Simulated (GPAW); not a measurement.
# Calculated records

```
! title: 1T-CrO2 monolayer: work function by functional and basis
! method: GPAW, PAW setups; slab in vacuum (and 2 further levels or steps)
! program: GPAW 26.7.0
! settings of one run: mode pw, cutoff 500 eV, PBE, k mesh (12, 12), fermi-dirac smearing, smearing width 0.05 eV, nbands 160, dipole on, probe 4.8 Å, vac 7 Å, collinear spin, starting moments 0 3 0 μB
! cost: 9 runs, 11 min in all on 1 thread of Intel Xeon Platinum 8488C (Sapphire Rapids), shared host (the runs of this entry)
! notes: One magnetic start was tried; another order may lie lower. The layer’s cell and atoms come from the relaxation; spin-orbit coupling and temperature are left out.
! work function, upper and lower face: 7.194 and 7.202 eV
! dipole along the normal: 3.9e-4 e Å
CELL_PARAMETERS angstrom
2.86661 0.00000 0.00000
-1.43331 2.48256 0.00000
0.00000 0.00000 15.96580
ATOMIC_POSITIONS crystal
O 0.66667 0.33333 0.43844
Cr 0.00000 0.00000 0.50000
O 0.33333 0.66667 0.56157
```

[Logs are printed without paths, hosts, clocks, repeated set-up lines and the standing remarks that a program may print on its own settings, such as how far it seeks lower states.]

[Hosts, paths, dates, database ids (printed as entryN), source tags and the programs' standing remarks are cut or masked in the printed files.]
